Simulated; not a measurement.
**1T-PbI2 monolayer in a perpendicular field**

What dipole does a perpendicular field induce in the 1T-PbI2 monolayer, and does the gap follow? A positive field points along +c.

Main program and level: unnamed code; plane-wave DFT, PBE-D3(BJ), built-in PAW.

## (1) Set-up

The cell holds 3 atoms: 2 I and 1 Pb. Cell: a = 4.660 Å, b = 4.660 Å, c = 34.589 Å, α = 90.0°, β = 90.0°, γ = 120.0°. Vacuum lies along c.

## (2) Relaxation

The starting cell is a guess, so the in-plane lattice and the atoms are relaxed first, with the slab cut off from its images along the normal.

Contents of input.yaml:

```yaml
crystal:
  lattice:
    - [4.66, 0.0, 0.0]
    - [-2.33, 4.0356783816, 0.0]
    - [0.0, 0.0, 34.5888543835]
  atoms:
    - { symbol: I, position: [0.6666666667, 0.3333333333, 0.4741411733] }
    - { symbol: Pb, position: [0.0, 0.0, 0.5] }
    - { symbol: I, position: [0.3333333333, 0.6666666667, 0.5258588267] }
  periodic: [true, true, false]
kpoints:
  mp_grid: { grid: [12, 12, 1] }
hamiltonian:
  xc: pbe
  dispersion: d3bj
scf:
  occupations: { method: fermi_dirac, width: 0.05 }
  convergence: { dr2_threshold: 1.0e-09 }
relax:
  f_tol: 0.004
  max_steps: 90
  cell: {}
output:
  write_potential: true
  write_density: true
  volumetric_format: npy
```

The run is started by

```sh
$ dft run input.yaml --threads 2 --pin off --max-ram 3072MiB --backend cpu --events-out ev --progress --plain --runs-dir out
```

Numbers of over 12 decimals in the logs are rounded to 6 here.

Log:

```text
Warning: relax.cell: scf.convergence.dr2_threshold = 1e-9 eV is looser than the 2.15862920333e-10 eV advised for a relaxation that steers and ends on the stress (1e-10 eV for each atom of the cell: 3, times the square of relax.cell.stress_2d_tol = 0.05 N/m over 11.8 Å (the atoms' height at the walk's start and 5 Å past either face), 4.241e-2 GPa, over a crystal's default 0.05). What an SCF threshold leaves in a stress goes as its square root, and in the free energy as the threshold itself, and one threshold admits the most on a small cell: [figures from the program's tests cut] Set scf.convergence.dr2_threshold to 2.15862920333e-10 eV or tighter. [rest of the remark cut]
Engine: dft, aarch64-unknown-linux-gnu
Pseudopotentials: kind: paw
Pseudopotential: I, paw, valence charge 17, recommended cutoff 420 eV (normal), I.paw
Pseudopotential: Pb, paw, valence charge 14, recommended cutoff 420 eV (normal), Pb.paw
Functional definition: PBE
  parameter kappa = 0.804
  parameter beta = 0.066725
  exchange = pbe_x(kappa = kappa, mu = beta*pi^2/3)
  correlation = pbe_c(beta = beta)
Crystal: 3 atoms, lattice volume = 650.487 Å³
Basis set: ecut = 420 eV, 12721 PW (Γ), exchange–correlation on 64×64×480 points (8 copies of the dense FFT grid, shifted against one another)
Bands: 29, of which v1, the nominal top of the filled ones, is band 24 counted from 1 (23 counted from 0)
Symmetry: 12 space group operations
Space group: P-3m1 (ITA 164), of the structure as read, at distance tolerance 8.7e-5 Å
k-points: 19 of 144
Non-local potential: I, projectors of the file, l = 0: 2, l = 1: 2, l = 2: 2, l = 3: 2
Non-local potential: Pb, projectors of the file, l = 0: 2, l = 1: 2, l = 2: 2, l = 3: 2
PAW form: soft (Blöchl's): semilocal exchange-correlation on the pseudo side does not see the compensation charge
PAW one-centre angular grid: I, 590 points (default); XC on 64 Gauss nodes
PAW one-centre angular grid: Pb, 590 points (default); XC on 64 Gauss nodes
Initial density: superposition of atomic densities (neutral atoms: chi_scale 0, normalization atom), corrected by the library's trained network
Initial wavefunctions: pseudopotential atomic-orbital guess
Functional: x = pbe(κ = 0.804, μ = 0.219515), c = pbe(β = 0.066725)
SCF iter   1: F=—  HF=-26931.107642 eV  |F-HF|=—  |Δ(HF+E_count)|=         —  Δρ=8.81e-4  dr2=1.03e-2  ethr=1.77e-3  ⟨swp⟩=18.7  Hψ=4640  notcnv=0
preconditioner: auto → Resta (q_TF=auto, 1.767 Å⁻¹)  ε∞=1.3  [insulator: Δε(μ)=1.590 eV  Ē_g=13.974 eV  σ=0.050 eV  W_gap=1.00  n_scr=72 (ndim 8)  ℏωp=7.7 eV  f_vac=0.826  D(μ)=0.00/eV (n_scr^D=0)  ε∞_Penn≈1.3  vacuum switching on, ρ_ref=1.4e-2 e/Å³]
SCF iter   2: F=—  HF=-26931.108559 eV  |F-HF|=—  |Δ(HF+E_count)|=   9.17e-4  Δρ=4.67e-4  dr2=1.15e-3  ethr=2.15e-5  ⟨swp⟩=3.8  Hψ=1590  notcnv=0  defer=7
SCF iter   3: F=—  HF=-26931.109236 eV  |F-HF|=—  |Δ(HF+E_count)|=   6.77e-4  Δρ=1.91e-4  dr2=2.26e-4  ethr=2.40e-6  ⟨swp⟩=3.4  Hψ=1323  notcnv=0  defer=7
SCF iter   4: F=—  HF=-26931.109734 eV  |F-HF|=—  |Δ(HF+E_count)|=   4.98e-4  Δρ=3.19e-5  dr2=9.05e-6  ethr=4.72e-7  ⟨swp⟩=4.8  Hψ=1305  notcnv=0  defer=7
SCF iter   5: F=—  HF=-26931.109738 eV  |F-HF|=—  |Δ(HF+E_count)|=   3.80e-6  Δρ=9.61e-6  dr2=6.74e-7  ethr=1.89e-8  ⟨swp⟩=3.3  Hψ=1225  notcnv=0  defer=7
SCF iter   6: F=—  HF=-26931.109802 eV  |F-HF|=—  |Δ(HF+E_count)|=   6.49e-5  Δρ=1.64e-6  dr2=1.83e-8  ethr=1.41e-9  ⟨swp⟩=3.4  Hψ=1019  notcnv=0  defer=7
SCF iter   7: F=—  HF=-26931.109802 eV  |F-HF|=—  |Δ(HF+E_count)|=   7.18e-8  Δρ=4.83e-7  dr2=1.23e-9  ethr=3.82e-11  ⟨swp⟩=3.4  Hψ=1255  notcnv=0  defer=7
SCF iter   8: F=-26931.109802 eV  HF=-26931.109802 eV  |F-HF|=7.17e-10  |Δ(HF+E_count)|=   1.23e-8  Δρ=1.40e-7  dr2=1.08e-10  ethr=2.08e-12  ⟨swp⟩=12.7  Hψ=4226  notcnv=0
SCF 1 converged in 8 iterations: F = -26931.109802 eV  dr2 = 1.08e-10
  greatest PAW one-centre occupation: 0.999 electrons in one spin orbital (limit 2), on the I atom at site 2 (counted from 0), in its partial waves of l = 2
relax step   1: F+E_penalty+E_count = -26931.10980246 eV  Δ(F+E_penalty+E_count) = +0.000e0 eV  max|allowed force component| = 4.197e0 eV/Å  Δτ_max = 0.0000 Å  P = +16.746 N/m  Ω = 650.487 Å³  fix = [c, alpha, beta]  reactions: c +0.000 N/m  (8 SCF iters, accepted)
Crystal: 3 atoms, lattice volume = 666.389 Å³
Basis set: ecut = 420 eV, 12997 PW (Γ), exchange–correlation on 64×64×480 points (8 copies of the dense FFT grid, shifted against one another)
Initial density: handed on by an earlier stage of this run
Initial wavefunctions: those handed on with the density
iter 1 solved again at ethr=6.14e-5 eV; its pass at ethr=3.10e-3 eV (dr2=2.95e-2 eV) is discarded
SCF iter   1: F=—  HF=-26932.873855 eV  |F-HF|=—  |Δ(HF+E_count)|=         —  Δρ=1.36e-3  dr2=3.02e-2  ethr=6.14e-5  ⟨swp⟩=3.5  Hψ=4453  notcnv=0
preconditioner: auto → Resta (q_TF=auto, 1.760 Å⁻¹)  ε∞=1.3  [insulator: Δε(μ)=1.830 eV  Ē_g=13.689 eV  σ=0.050 eV  W_gap=1.00  n_scr=72 (ndim 8)  ℏωp=7.6 eV  f_vac=0.822  D(μ)=0.00/eV (n_scr^D=0)  ε∞_Penn≈1.3  vacuum switching on, ρ_ref=1.4e-2 e/Å³]
SCF iter   2: F=—  HF=-26932.865953 eV  |F-HF|=—  |Δ(HF+E_count)|=   7.90e-3  Δρ=6.27e-4  dr2=1.80e-3  ethr=6.14e-5  ⟨swp⟩=4.1  Hψ=1067  notcnv=0
SCF iter   3: F=—  HF=-26932.865935 eV  |F-HF|=—  |Δ(HF+E_count)|=   1.78e-5  Δρ=2.93e-4  dr2=3.31e-4  ethr=3.75e-6  ⟨swp⟩=3.1  Hψ=1046  notcnv=0
SCF iter   4: F=—  HF=-26932.866045 eV  |F-HF|=—  |Δ(HF+E_count)|=   1.10e-4  Δρ=7.58e-5  dr2=2.87e-5  ethr=6.90e-7  ⟨swp⟩=2.8  Hψ=1078  notcnv=0
SCF iter   5: F=—  HF=-26932.866054 eV  |F-HF|=—  |Δ(HF+E_count)|=   8.66e-6  Δρ=2.11e-5  dr2=1.79e-6  ethr=5.98e-8  ⟨swp⟩=3.3  Hψ=1006  notcnv=0
SCF iter   6: F=—  HF=-26932.866120 eV  |F-HF|=—  |Δ(HF+E_count)|=   6.61e-5  Δρ=4.96e-6  dr2=1.35e-7  ethr=3.73e-9  ⟨swp⟩=3.0  Hψ=1094  notcnv=0
SCF iter   7: F=—  HF=-26932.866120 eV  |F-HF|=—  |Δ(HF+E_count)|=   3.16e-8  Δρ=7.61e-7  dr2=2.66e-9  ethr=2.81e-10  ⟨swp⟩=3.2  Hψ=1189  notcnv=0
SCF iter   8: F=-26932.866120 eV  HF=-26932.866120 eV  |F-HF|=7.13e-10  |Δ(HF+E_count)|=   4.22e-9  Δρ=2.51e-7  dr2=2.55e-10  ethr=2.08e-12  ⟨swp⟩=12.5  Hψ=4232  notcnv=0
SCF 2 converged in 8 iterations: F = -26932.866120 eV  dr2 = 2.55e-10
relax step   2: F+E_penalty+E_count = -26932.86611982 eV  Δ(F+E_penalty+E_count) = -1.756e0 eV  max|allowed force component| = 2.907e0 eV/Å  Δτ_max = 0.1953 Å  P = +9.686 N/m  Ω = 666.389 Å³  energy of the carried Pulay correction = -3.641e-4 eV  fix = [c, alpha, beta]  reactions: c +0.000 N/m  (8 SCF iters, accepted)
Crystal: 3 atoms, lattice volume = 675.670 Å³
[...]
SCF 3 converged in 8 iterations: F = -26933.919488 eV  dr2 = 6.08e-11
relax step   3: F+E_penalty+E_count = -26933.91948813 eV  Δ(F+E_penalty+E_count) = -1.053e0 eV  max|allowed force component| = 1.892e0 eV/Å  Δτ_max = 0.1949 Å  P = +5.143 N/m  Ω = 675.670 Å³  energy of the carried Pulay correction = -5.725e-4 eV  fix = [c, alpha, beta]  reactions: c +0.000 N/m  (8 SCF iters, accepted)
[... from here on, the SCF cycles and remarks between the steps are left out ...]
relax step   4: F+E_penalty+E_count = -26934.52225592 eV  Δ(F+E_penalty+E_count) = -6.028e-1 eV  max|allowed force component| = 1.046e0 eV/Å  Δτ_max = 0.1949 Å  P = +2.075 N/m  Ω = 680.921 Å³  energy of the carried Pulay correction = -6.891e-4 eV  fix = [c, alpha, beta]  reactions: c +0.000 N/m  (8 SCF iters, accepted)
relax step   5: F+E_penalty+E_count = -26934.79069055 eV  Δ(F+E_penalty+E_count) = -2.684e-1 eV  max|allowed force component| = 3.690e-1 eV/Å  Δτ_max = 0.1948 Å  P = +0.151 N/m  Ω = 678.265 Å³  energy of the carried Pulay correction = -6.303e-4 eV  fix = [c, alpha, beta]  reactions: c +0.000 N/m  (9 SCF iters, accepted)
relax step   6: F+E_penalty+E_count = -26934.85338238 eV  Δ(F+E_penalty+E_count) = -6.269e-2 eV  max|allowed force component| = 6.912e-3 eV/Å  Δτ_max = 0.1526 Å  P = -0.553 N/m  Ω = 660.054 Å³  energy of the carried Pulay correction = -2.201e-4 eV  fix = [c, alpha, beta]  reactions: c -0.000 N/m  (8 SCF iters, accepted)
relax step   7: F+E_penalty+E_count = -26934.86322596 eV  Δ(F+E_penalty+E_count) = -9.844e-3 eV  max|allowed force component| = 6.358e-2 eV/Å  Δτ_max = 0.0433 Å  P = -0.520 N/m  Ω = 647.082 Å³  energy of the carried Pulay correction = +7.911e-5 eV  fix = [c, alpha, beta]  reactions: c -0.000 N/m  (7 SCF iters, accepted)
relax step   8: F+E_penalty+E_count = -26934.87296828 eV  Δ(F+E_penalty+E_count) = -9.742e-3 eV  max|allowed force component| = 6.442e-2 eV/Å  Δτ_max = 0.0443 Å  P = -0.212 N/m  Ω = 624.780 Å³  energy of the carried Pulay correction = +6.077e-4 eV  fix = [c, alpha, beta]  reactions: c -0.000 N/m  (7 SCF iters, accepted)
relax step   9: F+E_penalty+E_count = -26934.87447919 eV  Δ(F+E_penalty+E_count) = -1.511e-3 eV  max|allowed force component| = 1.620e-2 eV/Å  Δτ_max = 0.0042 Å  P = -0.032 N/m  Ω = 620.003 Å³  energy of the carried Pulay correction = +7.234e-4 eV  fix = [c, alpha, beta]  reactions: c -0.000 N/m  (6 SCF iters, accepted)
relax step  10: F+E_penalty+E_count = -26934.87454896 eV  Δ(F+E_penalty+E_count) = -6.977e-5 eV  max|allowed force component| = 6.258e-4 eV/Å  Δτ_max = 0.0048 Å  P = -0.000 N/m  Ω = 620.198 Å³  energy of the carried Pulay correction = +7.186e-4 eV  fix = [c, alpha, beta]  reactions: c -0.000 N/m  (6 SCF iters, accepted)
Initial wavefunctions: pseudopotential atomic-orbital guess (no wavefunctions were taken with the density)
iter 1 solved again at ethr=3.13e-6 eV; its pass at ethr=3.10e-3 eV (dr2=1.50e-3 eV) is discarded
SCF iter   1: F=—  HF=-26934.873857 eV  |F-HF|=—  |Δ(HF+E_count)|=         —  Δρ=1.98e-5  dr2=4.77e-7  ethr=3.13e-6  ⟨swp⟩=4.0  Hψ=5577  notcnv=0
eigensolver tolerance schedule: the retry pair's looser diagonalisation over-reported the residual by 3147.94 of it (diagonalisation noise at an unbounded share of the residual, at the tolerance the schedule requests for it); recorded, not acted on — ethr = c·dr2/N_el stays at c = 1.0e-1
preconditioner: auto → Resta (q_TF=auto, 1.781 Å⁻¹)  ε∞=1.4  [insulator: Δε(μ)=2.609 eV  Ē_g=13.217 eV  σ=0.050 eV  W_gap=1.00  n_scr=72 (ndim 8)  ℏωp=7.9 eV  f_vac=0.779  D(μ)=0.00/eV (n_scr^D=0)  ε∞_Penn≈1.4  vacuum switching on, ρ_ref=1.3e-2 e/Å³]
SCF iter   2: F=—  HF=-26934.873936 eV  |F-HF|=—  |Δ(HF+E_count)|=   7.84e-5  Δρ=9.79e-6  dr2=1.17e-7  ethr=9.95e-10  ⟨swp⟩=5.2  Hψ=1654  notcnv=0
SCF iter   3: F=—  HF=-26934.873936 eV  |F-HF|=—  |Δ(HF+E_count)|=   1.23e-7  Δρ=2.90e-6  dr2=6.00e-8  ethr=2.44e-10  ⟨swp⟩=3.4  Hψ=1274  notcnv=0
SCF iter   4: F=—  HF=-26934.873936 eV  |F-HF|=—  |Δ(HF+E_count)|=   2.20e-9  Δρ=8.59e-7  dr2=6.74e-9  ethr=1.25e-10  ⟨swp⟩=3.2  Hψ=1108  notcnv=0
SCF iter   5: F=-26934.873936 eV  HF=-26934.873936 eV  |F-HF|=5.64e-10  |Δ(HF+E_count)|=  1.53e-10  Δρ=2.13e-7  dr2=1.03e-10  ethr=2.08e-12  ⟨swp⟩=15.0  Hψ=4446  notcnv=0
SCF 11 converged in 5 iterations: F = -26934.873936 eV  dr2 = 1.03e-10
relax step  11: F+E_penalty+E_count = -26934.87393572 eV  Δ(F+E_penalty+E_count) = +6.132e-4 eV  max|allowed force component| = 6.326e-4 eV/Å  Δτ_max = 0.0000 Å  P = -0.003 N/m  Ω = 620.198 Å³  fix = [c, alpha, beta]  reactions: c -0.000 N/m  stress off target by 2.54e-3 N/m on what of the cell is left free  SCF on the basis re-selected at this cell (its energy is not comparable with the rows above)  (5 SCF iters)
basis re-selected at this cell: Δ(F+E_penalty+E_count) = +6.132e-4 eV, ΔP = -0.003 N/m vs the last step (what re-selecting the basis moved, of the pressure what is left beyond the Pulay correction that the steps carried, after the strain that the cell walked since its last selection, with what the two solves' SCF thresholds leave and, on support functions, any second-order correction that the steps lacked; it is no m [...]
WARN: The output density's exchange-correlation potential varies sharply where the density is thin. Do not read a vacuum level from v_tot or v_xc, or from such a field of the output density. On a cell that repeats whose density bears no net charge and no dipole along the vacuum's axis use v_es (v_loc + v_h of the components); under efield.dipole_correction with no amplitude use v_es + v_field, which holds any externa [...]
SCF converged after 5 iterations
Free energy (F): -26934.873936 eV
Harris-Foulkes:  -26934.873936 eV  (|F-HF|=5.64e-10)
Internal energy: -26934.873936 eV  (E = F + TS)
E sigma→0 (E₀):  -26934.873936 eV
Fermi energy:    -4.961518 eV
--- Per-component energies (eV) ---
  E_band       = -1410.043969
  E_kinetic    = 663.140495
  E_local      = -83355.559139  (includes V_loc(G=0)·N_el)
  E_nonlocal   = 168.058974
  E_hartree    = 41332.789345
  E_xc         = -476.621085
  E_vxc        = -388.868792  (∫ρ·V_xc dr)
  E_paw        = -20034.916625  (= ΣΔE_a)
  E_vpaw       = -1162.394461  (= ΣTr[D̂ρ^β])
  E_aug_tail   = 0.000042  (compensation charges beyond the density's cutoff)
  E_ewald      = 34768.884118
  E_disp       = -0.650060  (pairwise vdW)
  E_smearing   = -0.000000  (= −TS)
  E_closure    = 0.000000  (closes the sum)
  Σ components = -26934.873936   (vs F -26934.873936, Δ=0.00e0)
--- Forces (eV/Å), atoms counted from 1 ---
  atom   1  I     -0.00000000     0.00000000     0.00063257
  atom   2  Pb    -0.00000000     0.00000000     0.00000000
  atom   3  I      0.00000000    -0.00000000    -0.00063257
  max |Σ_I F_I| component: 4.63e-18 eV/Å
--- 2D stress c σ (N/m, compression-positive) ---
       -0.002542       0.000000      -0.000000
        0.000000      -0.002542       0.000000
       -0.000000       0.000000      -0.000000
  P = ½ c Tr σ = -0.0025 N/m
--- Band table (eV; the first three rows and the last of 19) ---
  k-point 0: bands = [... 20 lower, -7.0855, -6.8523, -6.8523, -6.6934, -3.7405, -2.8217, -2.8217, -0.6369, ... 1 higher]
  k-point 1: bands = [... 20 lower, -7.1807, -7.0298, -6.8364, -6.4744, -3.5250, -2.8833, -2.7571, -0.4896, ... 1 higher]
  k-point 2: bands = [... 20 lower, -7.3794, -7.3011, -6.8438, -6.3490, -3.2633, -2.7243, -2.6030, -0.3206, ... 1 higher]
  k-point 18: bands = [... 20 lower, -8.5228, -7.2819, -7.2819, -6.5289, -2.4770, -2.4770, -1.7969, 0.9309, ... 1 higher]
--- Relaxed structure (10 steps of the walk, 10 accepted, 1 SCFs on fresh bases) ---
  F+E_penalty+E_count = -26934.87393572 eV   max|allowed force component| = 6.326e-4 eV/Å   (the final SCF, on the basis selected at the relaxed cell)
  cell:  # Å, volume = 620.1985 Å³
    - [4.550215, 0, 0]
    - [-2.275108, 3.940602, 0]
    - [0, 0, 34.5888543835]
  atoms:
    - { symbol: I, position: [0.666667, 0.333333, 0.444909] }
    - { symbol: Pb, position: [0, 0, 0.500000] }
    - { symbol: I, position: [0.333333, 0.666667, 0.555091] }
```

It took 2.1 min on 2 threads of Arm Neoverse V2, shared host; peak memory 0.9 GiB.

Step by step:

| step | energy less that of the first step (eV) | largest force component (eV/Å) | volume (Å³) |
| --- | --- | --- | --- |
| 1 | 0.0000 | 4.1970 | 650.49 |
| 2 | -1.7563 | 2.9075 | 666.39 |
| 3 | -2.8097 | 1.8919 | 675.67 |
| 4 | -3.4125 | 1.0465 | 680.92 |
| 5 | -3.6809 | 0.3690 | 678.27 |
| 6 | -3.7436 | 0.0069 | 660.05 |
| 7 | -3.7534 | 0.0636 | 647.08 |
| 8 | -3.7632 | 0.0644 | 624.78 |
| 9 | -3.7647 | 0.0162 | 620.00 |
| 10 | -3.7647 | 0.0006 | 620.20 |
| 11* | -3.7641 | 0.0006 | 620.20 |

Relaxation steps marked * repeat the geometry before them on a plane-wave basis chosen anew for their cell, so energy and pressure can jump there.

Forces are held to the 12 operations that the run works with; a distortion that breaks them can't arise in this run.

```
cell as run  before  after  change
      a (Å)   4.660  4.550  -2.4 %
      b (Å)   4.660  4.550  -2.4 %
```

The atoms that moved most (Å, along periodic axes as changes of fractional coordinates times the final cell, across vacuum about the mean position):

| atom | dx | dy | dz | length |
| --- | --- | --- | --- | --- |
| I3 | 0.000 | 0.000 | 1.011 | 1.011 |
| I1 | 0.000 | 0.000 | -1.011 | 1.011 |

The relaxed structure:

```cif
data_structure
_symmetry_space_group_name_H-M 'P 1'
_symmetry_Int_Tables_number 1
_cell_length_a 4.5502
_cell_length_b 4.5502
_cell_length_c 34.5889
_cell_angle_alpha 90.000
_cell_angle_beta 90.000
_cell_angle_gamma 120.000
_cell_volume 620.20
loop_
_atom_site_label
_atom_site_type_symbol
_atom_site_fract_x
_atom_site_fract_y
_atom_site_fract_z
_atom_site_occupancy
I1 I 0.66667 0.33333 0.44491 1
Pb2 Pb 0.00000 0.00000 0.50000 1
I3 I 0.33333 0.66667 0.55509 1
```

This step gave:

```
gap on the k-mesh : 2.609 eV
```

The lattice constant a goes from 4.660 to 4.550 Å.

(Part 1 of 2 ends here.)

[Logs are printed without paths, hosts, clocks, repeated set-up lines and the standing remarks that a program may print on its own settings, such as how far it seeks lower states.]

[Hosts, paths, dates, database ids (printed as entryN), source tags and the programs' standing remarks are cut or masked in the printed files.]

[Maps of the electrostatic potential energy from the program leave out the sawtooth potential of an applied field or a dipole correction, so their vacuum need not be flat; planar profiles and work functions include it.]
